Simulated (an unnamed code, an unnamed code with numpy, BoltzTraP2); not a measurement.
## LuAlN2 (invented, CuAu-ordered zincblende type): Seebeck coefficient, 600 K against p-type doping, fitted and tested on a withheld row

System: LuAlN2 (invented, CuAu-ordered zincblende type), 1 Al, 1 Lu and 2 N in the cell, space group P-4m2. Cell as run: a = 3.379, b = 3.379, c = 4.771 Å, angles 90.0, 90.0, 90.0°, 4 atoms. From the study “LuAlN2 (invented, CuAu-ordered zincblende type): band edges, effective masses and transport”.

Method: DFT PBE, scalar-relativistic, plane waves, PAW (unnamed code). Settings shared by all rows: cutoff 420 eV. Semilocal functionals usually give gaps that are too small, and light masses that are too light along with them. Spin–orbit coupling is left out, which can shift and split bands of the heavier elements. The structure was built on a prototype and is not known to exist; its stability against other structures was not tested.

Boltzmann transport in rigid bands with a constant relaxation time, without phonon drag. Mean of the diagonal.

Results; the value marked ? is withheld:

```tsv
p-type doping (cm⁻³)	Seebeck coefficient, 600 K (μV/K)
1.000e17	847.6
1.000e18	649.2
3.000e18	554.7
1.000e19	?
3.000e19	357.8
1.000e20	257.9
3.000e20	173.3
1.000e21	98.3
```

Q: Choose a law, fit it, and give the withheld Seebeck coefficient, 600 K (p-type doping = 1.000e19 cm⁻³).

**Law.** For a non-degenerate semiconductor the Seebeck coefficient moves by (k/e) ln 10 = 198 μV/K for each decade of carriers, a straight line in log10 n. Only rows with |S| over 200 μV/K (a picked bound, near the onset of degeneracy) and past any maximum of |S| are used. In symbols, S = c0 + c1 log10 n, with Seebeck coefficient, 600 K in μV/K.

**Fit.** Least squares on 5 rows: the means are 18.5908 for log10 n and 533.44 for the value; the sums about the means are Sxx = 5.66383 and Sxy = -1114.52. So c1 = Sxy/Sxx = -196.778 and c0 = 533.44 − c1 × 18.5908 = 4191.7.

```tsv
p-type doping (cm⁻³)	log10 n	computed	fit	computed − fit
1.000e17	17	847.6	846.47	1.13
1.000e18	18	649.2	649.70	-0.50
3.000e18	18.477	554.7	555.83	-1.13
3.000e19	19.477	357.8	359.05	-1.25
1.000e20	20	257.9	256.14	1.76
```

The slope is -197 μV/K a decade, 99 % of the non-degenerate 198.

**Prediction.** At p-type doping = 1.000e19 cm⁻³, log10 n = 19, so the law predicts 452.92 μV/K. The computed value is 451.3 μV/K, 1.62 below the prediction (0.4 % of it). The row lies between fitted rows, so this is an interpolation. The miss is 1.3 times the rms residual of the fit, 1.22.

Wall times in the study that this comes from, which may hold more runs than are used here (unnamed code, PBE, LuAlN2, 4 atoms, cutoff 420 eV), all on 2 threads of Intel Xeon Platinum 8488C (Sapphire Rapids), shared host:

| run | k-mesh | dense mesh | runs | wall time |
| --- | --- | --- | --- | --- |
| SCF | 6×6×4 | – | 1 | 3.8 s |
| cell relaxation | 6×6×4 | – | 1 | 23 s |
| cell relaxation | 8×8×6 | – | 2 | 16 to 30 s each |
| SCF | 8×8×6 | – | 1 | 3.5 s |
| SCF, dense-mesh levels and bands, from a saved state | 8×8×6 | 18×18×12 | 1 | 20 s |
| SCF and states at listed k-points, from a saved state | 8×8×6 | – | 1 | 11 s |

[Launcher and loader lines and one remark on files are left out of these logs.]

[Logs are printed without paths, hosts, clocks, repeated set-up lines and the standing remarks that a program may print on its own settings, such as how far it seeks lower states.]

[Hosts, paths, dates, database ids (printed as entryN), source tags and the programs' standing remarks are cut or masked in the printed files.]
